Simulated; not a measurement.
**Carriers in Al3InAs4 (ordered alloy, x = 0.25, cubic ordering, run in its primitive cell, cell built by hand)**

Aim: where do the bands of Al3InAs4 (ordered alloy, x = 0.25, cubic ordering, run in its primitive cell, cell built by hand) have their extrema, how heavy are electrons and holes, and what Seebeck coefficient follows?

Main program and level: unnamed code; DFT r2SCAN, scalar-relativistic, plane waves, PAW; PAW set soft_1.

The structure was built from a prototype and need not be the compound's stable phase.

### 1. Starting point

Symmetry: P-43m, No. 215, cubic system. The conventional cell has a = 5.760 Å, b = 5.760 Å, c = 5.760 Å, α = 90.00°, β = 90.00°, γ = 90.00°. Nearest to In lie 4 As at 2.49 Å. Al has 4 As at 2.49 Å nearest. As has 1 In at 2.49 Å and 3 Al at 2.49 Å nearest. Farther neighbours are not listed.

### 2. A first look on a coarse mesh

A cheap first run: it tells metal from semiconductor and sets the mesh and the occupations of what follows.

Input file input.yaml:

```yaml
crystal:
  lattice:
    - [5.76025, 0.0, 0.0]
    - [0.0, 5.76025, 0.0]
    - [0.0, 0.0, 5.76025]
  atoms:
    - { symbol: In, position: [0.0, 0.0, 0.0] }
    - { symbol: Al, position: [0.0, 0.5, 0.5] }
    - { symbol: Al, position: [0.5, 0.0, 0.5] }
    - { symbol: Al, position: [0.5, 0.5, 0.0] }
    - { symbol: As, position: [0.25, 0.25, 0.25] }
    - { symbol: As, position: [0.25, 0.75, 0.75] }
    - { symbol: As, position: [0.75, 0.25, 0.75] }
    - { symbol: As, position: [0.75, 0.75, 0.25] }
kpoints:
  mp_grid: { grid: [4, 4, 4] }
hamiltonian:
  xc: r2scan
  pseudopotentials: { kind: paw, paw: { folder: soft_1 } }
scf:
  occupations: { method: gaussian, width: 0.1 }
output:
  forces: true
  stress: true
  eigenvalues: true
```

Command:

```bash
dft run input.yaml --threads 4 --pin off --max-ram 9216MiB --backend cpu --events-out ev --progress --plain --runs-dir out
```

Numbers of over 12 decimals in the logs are rounded to 6 here.

What it wrote:

```text
Engine: dft, x86_64-unknown-linux-gnu
Pseudopotentials: kind: paw
Pseudopotential: In, paw, valence charge 13, recommended cutoff 500 eV (meta_gga), soft_1/In.paw
Pseudopotential: Al, paw, valence charge 3, recommended cutoff 500 eV (meta_gga), soft_1/Al.paw
Pseudopotential: As, paw, valence charge 15, recommended cutoff 500 eV (meta_gga), soft_1/As.paw
Functional definition: r2SCAN
  parameter k0 = 0.174
  parameter k1 = 0.065
  parameter a1 = 4.9479
  exchange = r2scan_x(k0 = k0, k1 = k1, a1 = a1)
  correlation = r2scan_c
Crystal: 8 atoms, lattice volume = 191.128 Å³
Basis set: ecut = 500 eV, 4945 PW (Γ), exchange–correlation on 180×180×180 points (64 copies of the dense FFT grid, shifted against one another)
Bands: 50, of which v1, the nominal top of the filled ones, is band 41 counted from 1 (40 counted from 0)
Symmetry: 24 space group operations
Space group: P-43m (ITA 215), of the structure as read, at distance tolerance 5.8e-5 Å
k-points: 10 of 64 (time reversal used)
Non-local potential: In, projectors of the file, l = 0: 2, l = 1: 2, l = 2: 2, l = 3: 1
Non-local potential: Al, projectors of the file, l = 0: 2, l = 1: 2, l = 2: 1
Non-local potential: As, projectors of the file, l = 0: 2, l = 1: 2, l = 2: 3, l = 3: 1
PAW form: soft (Blöchl's): semilocal exchange-correlation on the pseudo side does not see the compensation charge
PAW frozen core: In, regenerated for the run's functional (the file was generated under x = pbe(κ = 0.804, μ = 0.219515), c = pbe(β = 0.066725))
PAW frozen core: Al, regenerated for the run's functional (the file was generated under x = pbe(κ = 0.804, μ = 0.219515), c = pbe(β = 0.066725))
PAW frozen core: As, regenerated for the run's functional (the file was generated under x = pbe(κ = 0.804, μ = 0.219515), c = pbe(β = 0.066725))
PAW one-centre angular grid: In, 590 points (default); XC on 160 Gauss nodes
PAW one-centre angular grid: Al, 302 points (default); XC on 160 Gauss nodes
PAW one-centre angular grid: As, 590 points (default); XC on 160 Gauss nodes
Initial density: superposition of atomic densities (chi_scale 0.1, normalization cell, long waves kept (reshape's long-wave potential 0.01 eV rms))
Initial wavefunctions: pseudopotential atomic-orbital guess
Functional: x = r2scan, c = r2scan; τ floored in thin density (d = 2e-4 eV/Å³)
SCF iter   1: F=—  HF=-26695.672127 eV  |F-HF|=—  |Δ(HF+E_count)|=         —  Δρ=3.65e-2  dr2=2.78e0  dr2_τ=5.20e-2  ethr=3.10e-3  ⟨swp⟩=8.5  Hψ=2056  notcnv=0
preconditioner: auto → Resta (q_TF=auto, 2.369 Å⁻¹)  ε∞=3.2  [insulator: Δε(μ)=1.915 eV  Ē_g=11.638 eV  σ=0.100 eV  W_gap=1.00  n_scr=32 (ndim 8)  ℏωp=17.4 eV  f_vac=0.000  D(μ)=0.00/eV (n_scr^D=0)  ε∞_Penn≈3.2]
SCF iter   2: F=—  HF=-26695.548283 eV  |F-HF|=—  |Δ(HF+E_count)|=   1.24e-1  Δρ=2.15e-2  dr2=8.76e-1  dr2_τ=5.96e-3  ethr=3.10e-3  ⟨swp⟩=2.6  Hψ=651  notcnv=0  defer=33
SCF iter   3: F=—  HF=-26695.634834 eV  |F-HF|=—  |Δ(HF+E_count)|=   8.66e-2  Δρ=4.03e-3  dr2=4.17e-2  dr2_τ=7.16e-4  ethr=1.07e-3  ⟨swp⟩=2.6  Hψ=944  notcnv=0  defer=33
SCF iter   4: F=—  HF=-26695.604896 eV  |F-HF|=—  |Δ(HF+E_count)|=   2.99e-2  Δρ=1.81e-3  dr2=5.91e-3  dr2_τ=6.07e-5  ethr=5.08e-5  ⟨swp⟩=2.1  Hψ=933  notcnv=0  defer=33
SCF iter   5: F=—  HF=-26695.607008 eV  |F-HF|=—  |Δ(HF+E_count)|=   2.11e-3  Δρ=2.98e-4  dr2=1.79e-4  dr2_τ=4.12e-6  ethr=7.21e-6  ⟨swp⟩=2.2  Hψ=673  notcnv=0  defer=33
SCF iter   6: F=—  HF=-26695.606981 eV  |F-HF|=—  |Δ(HF+E_count)|=   2.67e-5  Δρ=9.54e-5  dr2=1.79e-5  dr2_τ=3.56e-7  ethr=2.18e-7  ⟨swp⟩=2.0  Hψ=877  notcnv=0  defer=33
SCF iter   7: F=—  HF=-26695.606969 eV  |F-HF|=—  |Δ(HF+E_count)|=   1.28e-5  Δρ=2.42e-5  dr2=1.33e-6  dr2_τ=3.28e-8  ethr=2.18e-8  ⟨swp⟩=3.0  Hψ=910  notcnv=0  defer=33
SCF iter   8: F=-26695.606968 eV  HF=-26695.606968 eV  |F-HF|=8.09e-9  |Δ(HF+E_count)|=   7.50e-7  Δρ=4.06e-6  dr2=3.85e-8  dr2_τ=6.16e-10  ethr=1.22e-10  ⟨swp⟩=10.6  Hψ=2604  notcnv=0
SCF 1 converged in 8 iterations: F = -26695.606968 eV  dr2 = 3.85e-8
  greatest PAW one-centre occupation: 0.999 electrons in one spin orbital (limit 2), on the As atom at site 7 (counted from 0), in its partial waves of l = 2
SCF converged after 8 iterations
Free energy (F): -26695.606968 eV
Harris-Foulkes:  -26695.606968 eV  (|F-HF|=8.09e-9)
Internal energy: -26695.606968 eV  (E = F + TS)
E sigma→0 (E₀):  -26695.606968 eV
Fermi energy:    7.296868 eV
--- Per-component energies (eV) ---
  E_band       = -1185.902619
  E_kinetic    = 681.726251
  E_local      = -10956.246262  (includes V_loc(G=0)·N_el)
  E_nonlocal   = -1217.519921
  E_hartree    = 5788.295004
  E_xc         = -503.157196
  E_vxc        = -504.405162  (∫ρ·V_xc dr)
  E_paw        = -13759.705234  (= ΣΔE_a)
  E_vpaw       = -792.556445  (= ΣTr[D̂ρ^β])
  E_aug_tail   = -0.000007  (compensation charges beyond the density's cutoff)
  E_vtau       = 26.515698  (kinetic-family band-sum trace: ∫τ·v_τ [+ j·A + Jᵃ·Aᵃ] dr)
  E_ewald      = -6723.955252
  E_core_change = -5.044352  (= ΣΔE_core)
  E_smearing   = -0.000000  (= −TS)
  E_closure    = 0.000000  (closes the sum)
  Σ components = -26695.606968   (vs F -26695.606968, Δ=0.00e0)
--- Forces (eV/Å), atoms counted from 1 ---
  atom   1  In    -0.00000000     0.00000000    -0.00000000
  atom   2  Al    -0.00000000    -0.00000000    -0.00000000
  atom   3  Al    -0.00000000     0.00000000    -0.00000000
  atom   4  Al    -0.00000000     0.00000000    -0.00000000
  atom   5  As     0.88707038     0.88707038     0.88707038
  atom   6  As     0.88707038    -0.88707038    -0.88707038
  atom   7  As    -0.88707038     0.88707038    -0.88707038
  atom   8  As    -0.88707038    -0.88707038     0.88707038
  max |Σ_I F_I| component: 2.22e-16 eV/Å
--- Stress (GPa, compression-positive) ---
        1.414095      -0.000000      -0.000000
       -0.000000       1.414095      -0.000000
       -0.000000      -0.000000       1.414095
  P = ⅓ Tr σ = 1.4141 GPa (14.141 kbar)
--- Band table (eV; the first three rows and the last of 10) ---
  k-point 0: bands = [... 37 lower, 4.0997, 6.3932, 6.3932, 6.3932, 8.2005, 8.2005, 8.2005, 8.3575, ... 5 higher]
  k-point 1: bands = [... 37 lower, 4.3038, 4.9720, 5.8726, 5.8726, 8.4747, 9.2335, 9.2335, 9.3784, ... 5 higher]
  k-point 2: bands = [... 37 lower, 4.8706, 4.8706, 5.0676, 5.0676, 9.1652, 9.3158, 10.3118, 10.4235, ... 5 higher]
  k-point 9: bands = [... 37 lower, 5.4600, 5.6226, 5.6226, 5.6226, 8.5676, 8.6910, 8.6910, 8.6910, ... 5 higher]
```

Run time: 10 s. Hardware: 4 threads of Intel Xeon at 2.50GHz (Skylake/Cascade Lake), shared host; peak memory 0.86 GiB.

In the SCF lines HF is the Harris–Foulkes energy and dr2 the Hartree energy of the density residual, in eV; the loop may stop once dr2 is under the threshold and the program's other checks hold. Hψ counts applications of the Hamiltonian.

This step gave:

| Property | Result |
| --- | --- |
| free energy | -26695.6070 eV |
| pressure | 1.414 GPa |
| energy per atom | -3336.9509 eV |
| volume per atom | 23.89 Å³/atom |
| VBM k | 0, 0, 0 |
| CBM k | 0, 0, 0 |
| gap on the ground-state mesh | 1.807 eV |
| direct gap on the ground-state mesh | 1.807 eV |

Force by atom:

```
atom  x (eV/Å)  y (eV/Å)  z (eV/Å)  size
 In1      0.00      0.00      0.00  0.00
 Al2      0.00      0.00      0.00  0.00
 Al3      0.00      0.00      0.00  0.00
 Al4      0.00      0.00      0.00  0.00
 As5      0.89      0.89      0.89  1.54
 As6      0.89     -0.89     -0.89  1.54
 As7     -0.89      0.89     -0.89  1.54
 As8     -0.89     -0.89      0.89  1.54
```

The cell starts compressed (1.4 GPa), and the mesh shows a gap of 1.81 eV.

### 3. Rough relaxation

The start is far from rest, so a rough relaxation on the coarse mesh comes first.

Edit input.yaml of step 2 so:

```diff
@@ -25 +25,6 @@
   eigenvalues: true
+relax:
+  adjacent_minimum: "off"
+  f_tol: 0.05
+  max_steps: 80
+  cell: { stress_tol: 0.5 }
```

What it wrote:

```text
[...]
Crystal: 8 atoms, lattice volume = 191.128 Å³
Basis set: ecut = 500 eV, 4945 PW (Γ), exchange–correlation on 180×180×180 points (64 copies of the dense FFT grid, shifted against one another)
Bands: 50, of which v1, the nominal top of the filled ones, is band 41 counted from 1 (40 counted from 0)
Symmetry: 24 space group operations
[...]
k-points: 10 of 64 (time reversal used)
[...]
SCF iter   1: F=—  HF=-26695.672127 eV  |F-HF|=—  |Δ(HF+E_count)|=         —  Δρ=3.65e-2  dr2=2.78e0  dr2_τ=5.20e-2  ethr=3.10e-3  ⟨swp⟩=8.5  Hψ=2056  notcnv=0
[...]
SCF iter   8: F=-26695.606968 eV  HF=-26695.606968 eV  |F-HF|=8.08e-9  |Δ(HF+E_count)|=   7.50e-7  Δρ=4.06e-6  dr2=3.85e-8  dr2_τ=6.16e-10  ethr=1.22e-10  ⟨swp⟩=10.6  Hψ=2591  notcnv=0
SCF 1 converged in 8 iterations: F = -26695.606968 eV  dr2 = 3.85e-8
[...]
relax step   1: F+E_penalty+E_count = -26695.60696792 eV  Δ(F+E_penalty+E_count) = +0.000e0 eV  max|allowed force component| = 8.871e-1 eV/Å  Δτ_max = 0.0000 Å  P = +1.414 GPa  Ω = 191.128 Å³  (8 SCF iters, dr2 threshold 1.00e-7 eV, accepted)
Crystal: 8 atoms, lattice volume = 195.289 Å³
[...]
iter 1 solved again at ethr=8.82e-5 eV; its pass at ethr=3.10e-3 eV (dr2=7.23e-2 eV) is discarded
[...]
SCF iter   7: F=-26695.847574 eV  HF=-26695.847574 eV  |F-HF|=2.84e-9  |Δ(HF+E_count)|=   1.51e-6  Δρ=6.88e-6  dr2=9.07e-8  dr2_τ=1.33e-9  ethr=9.76e-10  ⟨swp⟩=7.2  Hψ=2088  notcnv=0
SCF 2 converged in 7 iterations: F = -26695.847574 eV  dr2 = 9.07e-8
relax step   2: F+E_penalty+E_count = -26695.84757394 eV  Δ(F+E_penalty+E_count) = -2.406e-1 eV  max|allowed force component| = 3.559e-1 eV/Å  Δτ_max = 0.1580 Å  P = -0.883 GPa  Ω = 195.289 Å³  energy of the carried Pulay correction = -3.096e-4 eV  (7 SCF iters, dr2 threshold 8.00e-7 eV, accepted)
Crystal: 8 atoms, lattice volume = 193.575 Å³
[...]
SCF iter   5: F=-26695.919928 eV  HF=-26695.919928 eV  |F-HF|=8.38e-8  |Δ(HF+E_count)|=   3.68e-6  Δρ=1.79e-5  dr2=7.83e-7  dr2_τ=1.20e-8  ethr=9.76e-10  ⟨swp⟩=5.8  Hψ=2521  notcnv=0
the search or the solves at the SCF's close seem to have found levels that the self-consistency loop had missed (the run counts 1). By its estimate they hold under 1e-12 electrons; where the run keeps them, the occupations were computed again with them
SCF 3 converged in 5 iterations: F = -26695.919928 eV  dr2 = 7.83e-7
[...]
relax step   3: F+E_penalty+E_count = -26695.91992832 eV  Δ(F+E_penalty+E_count) = -7.235e-2 eV  max|allowed force component| = 5.503e-2 eV/Å  Δτ_max = 0.0453 Å  P = -0.249 GPa  Ω = 193.575 Å³  energy of the carried Pulay correction = -1.828e-4 eV  (5 SCF iters, dr2 threshold 8.00e-7 eV, accepted)
[...]
relax step   4: F+E_penalty+E_count = -26695.92187756 eV  Δ(F+E_penalty+E_count) = -1.949e-3 eV  max|allowed force component| = 1.793e-3 eV/Å  Δτ_max = 0.0078 Å  P = -0.048 GPa  Ω = 193.078 Å³  energy of the carried Pulay correction = -1.459e-4 eV  (5 SCF iters, dr2 threshold 1.89e-7 eV, accepted)
[...]
SCF iter   3: F=-26695.922028 eV  HF=-26695.922028 eV  |F-HF|=2.61e-7  |Δ(HF+E_count)|=   2.50e-5  Δρ=3.78e-6  dr2=1.93e-9  dr2_τ=5.73e-9  ethr=9.76e-12  ⟨swp⟩=5.4  Hψ=2397  notcnv=0
SCF 5 converged in 3 iterations: F = -26695.922028 eV  dr2 = 1.93e-9
relax step   5: F+E_penalty+E_count = -26695.92202830 eV  Δ(F+E_penalty+E_count) = -1.507e-4 eV  max|allowed force component| = 1.803e-3 eV/Å  Δτ_max = 0.0000 Å  P = -0.048 GPa  Ω = 193.078 Å³  stress off target by 4.80e-2 GPa  SCF on the basis re-selected at this cell (its energy is not comparable with the rows above)  (3 SCF iters)
basis re-selected at this cell: Δ(F+E_penalty+E_count) = -1.507e-4 eV, ΔP = +0.000 GPa vs the last step (what re-selecting the basis moved, of the pressure what is left beyond the Pulay correction that the steps carried, after the strain that the cell walked since its last selection, with what the two solves' SCF thresholds leave and, on support functions, any second-order correction that the steps lacked; it is no m [...]
SCF converged after 3 iterations
Free energy (F): -26695.922028 eV
[...]
Internal energy: -26695.922028 eV  (E = F + TS)
E sigma→0 (E₀):  -26695.922028 eV
Fermi energy:    7.160644 eV
[...]
--- Forces (eV/Å), atoms counted from 1 ---
  atom   1  In     0.00000000     0.00000000    -0.00000000
  atom   2  Al    -0.00000000     0.00000000    -0.00000000
  atom   3  Al    -0.00000000     0.00000000    -0.00000000
  atom   4  Al    -0.00000000     0.00000000    -0.00000000
  atom   5  As     0.00180340     0.00180340     0.00180340
  atom   6  As     0.00180340    -0.00180340    -0.00180340
  atom   7  As    -0.00180340     0.00180340    -0.00180340
  atom   8  As    -0.00180340    -0.00180340     0.00180340
  max |Σ_I F_I| component: 4.88e-17 eV/Å
--- Stress (GPa, compression-positive) ---
       -0.047952      -0.000000      -0.000000
       -0.000000      -0.047952       0.000000
       -0.000000       0.000000      -0.047952
  P = ⅓ Tr σ = -0.0480 GPa (-0.480 kbar)
--- Band table (eV; the first three rows and the last of 10) ---
  k-point 0: bands = [... 37 lower, 4.0357, 6.2172, 6.2172, 6.2172, 8.0983, 8.1405, 8.1405, 8.1405, ... 5 higher]
  k-point 1: bands = [... 37 lower, 4.2094, 4.8384, 5.7681, 5.7681, 8.3431, 8.9891, 9.0969, 9.0969, ... 5 higher]
  k-point 2: bands = [... 37 lower, 4.6843, 4.6843, 5.0761, 5.0761, 8.9778, 9.2404, 10.0198, 10.1428, ... 5 higher]
  k-point 9: bands = [... 37 lower, 5.1915, 5.6773, 5.6773, 5.6773, 8.1676, 8.5719, 8.5719, 8.5719, ... 5 higher]
--- Relaxed structure (4 steps of the walk, 4 accepted, 1 SCFs on fresh bases) ---
  F+E_penalty+E_count = -26695.92202830 eV   max|allowed force component| = 1.803e-3 eV/Å   (the final SCF, on the basis selected at the relaxed cell)
  cell:  # Å, volume = 193.0782 Å³
    - [5.779777, 0, 0]
    - [0, 5.779777, 0]
    - [0, 0, 5.779777]
  atoms:
    - { symbol: In, position: [0, 0, -3.764427490075965e-19] }
    - { symbol: Al, position: [0, 0.5, 0.5] }
    - { symbol: Al, position: [0.5, 0, 0.5] }
    - { symbol: Al, position: [0.5, 0.5, -3.764427490075967e-19] }
    - { symbol: As, position: [0.260511, 0.260511, 0.260511] }
    - { symbol: As, position: [0.260511, 0.739489, 0.739489] }
    - { symbol: As, position: [0.739489, 0.260511, 0.739489] }
    - { symbol: As, position: [0.739489, 0.739489, 0.260511] }
```

The job ended after 48 s (4 threads; peak memory 0.91 GiB; 2.8 min of CPU time).

Step by step:

```
step  energy less that of the first step (eV)  largest force component (eV/Å)  pressure (GPa)  volume (Å³)
   1                                   0.0000                          0.8871            1.41       191.13
   2                                  -0.2406                          0.3559           -0.88       195.29
   3                                  -0.3130                          0.0550           -0.25       193.57
   4                                  -0.3149                          0.0018           -0.05       193.08
  5*                                  -0.3151                          0.0018           -0.05       193.08
```

Relaxation steps marked * repeat the geometry before them on a plane-wave basis chosen anew for their cell, so energy and pressure can jump there.

The run keeps the 24 symmetry operations that it works with, so distortions that break them were not tested.

```
conventional cell, symmetrised  before  after  change
                         a (Å)   5.760  5.780  +0.3 %
                         b (Å)   5.760  5.780  +0.3 %
                         c (Å)   5.760  5.780  +0.3 %
              volume (Å³/atom)   23.89  24.13  +1.0 %
```

The atoms that moved most (Å, as changes of fractional coordinates times the final cell):

```
atom      dx      dy      dz  length
 As5   0.061   0.061   0.061   0.105
 As6   0.061  -0.061  -0.061   0.105
 As8  -0.061  -0.061   0.061   0.105
 As7  -0.061   0.061  -0.061   0.105
```

Numbers from this step:

```yaml
free_energy: -26695.9220 eV
pressure: -0.04795 GPa
energy_per_atom: -3336.9903 eV
volume_per_atom: 24.13 Å³/atom
gap_on_the_ground_state_mesh: 1.881 eV
direct_gap_on_the_ground_state_mesh: 1.881 eV
```

The relaxation ends with a largest force component of 0.0018 eV/Å and a pressure of -0.05 GPa.

### 4. Relaxation

Gaps and masses hang on the geometry, which is therefore relaxed at this level first.

Input file input.yaml:

```yaml
crystal:
  lattice:
    - [5.7797772772, 0.0, 0.0]
    - [0.0, 5.7797772772, 0.0]
    - [0.0, 0.0, 5.7797772772]
  atoms:
    - { symbol: In, position: [0.0, 0.0, 0.0] }
    - { symbol: Al, position: [0.0, 0.5, 0.5] }
    - { symbol: Al, position: [0.5, 0.0, 0.5] }
    - { symbol: Al, position: [0.5, 0.5, 0.0] }
    - { symbol: As, position: [0.2605111708, 0.2605111708, 0.2605111708] }
    - { symbol: As, position: [0.2605111708, 0.7394888292, 0.7394888292] }
    - { symbol: As, position: [0.7394888292, 0.2605111708, 0.7394888292] }
    - { symbol: As, position: [0.7394888292, 0.7394888292, 0.2605111708] }
kpoints:
  mp_grid: { grid: [4, 4, 4] }
hamiltonian:
  xc: r2scan
  pseudopotentials: { kind: paw, paw: { folder: soft_1 } }
scf:
  occupations: { method: gaussian, width: 0.02 }
output:
  forces: true
  stress: true
  eigenvalues: true
relax:
  adjacent_minimum: "off"
  f_tol: 0.005
  max_steps: 80
  cell: { stress_tol: 0.05 }
```

What it wrote:

```text
[...]
Crystal: 8 atoms, lattice volume = 193.078 Å³
Basis set: ecut = 500 eV, 4945 PW (Γ), exchange–correlation on 180×180×180 points (64 copies of the dense FFT grid, shifted against one another)
Bands: 50, of which v1, the nominal top of the filled ones, is band 41 counted from 1 (40 counted from 0)
Symmetry: 24 space group operations
[...]
atoms:
    - { symbol: In, position: [0.0, 0.0, 0.0] }
    - { symbol: Al, position: [0.0, 0.5, 0.5] }
    - { symbol: Al, position: [0.5, 0.0, 0.5] }
    - { symbol: Al, position: [0.5, 0.5, 0.0] }
    - { symbol: As, position: [0.2605111708, 0.2605111708, 0.2605111708] }
    - { symbol: As, position: [0.2605111708, 0.7394888292, 0.7394888292] }
    - { symbol: As, position: [0.7394888292, 0.2605111708, 0.7394888292] }
    - { symbol: As, position: [0.7394888292, 0.7394888292, 0.2605111708] }
[key lines of the parts left out:]
SCF converged after 5 iterations
Free energy (F): -26695.922028 eV
Fermi energy:    7.157857 eV
P = ⅓ Tr σ = -0.0480 GPa (-0.480 kbar)
```

Run time: 21 s. Hardware: 4 threads; peak memory 0.91 GiB.

Little changed from the start: no atom moved by 0.005 Å and no cell edge by 0.1 %.

Numbers from this step:

```yaml
pressure: -0.04797 GPa
```

[end of part 1 of 3]

[Launcher and loader lines and one remark on files are left out of these logs.]

[Logs are printed without paths, hosts, clocks, repeated set-up lines and the standing remarks that a program may print on its own settings, such as how far it seeks lower states.]

[Hosts, paths, dates, database ids (printed as entryN), source tags and the programs' standing remarks are cut or masked in the printed files.]
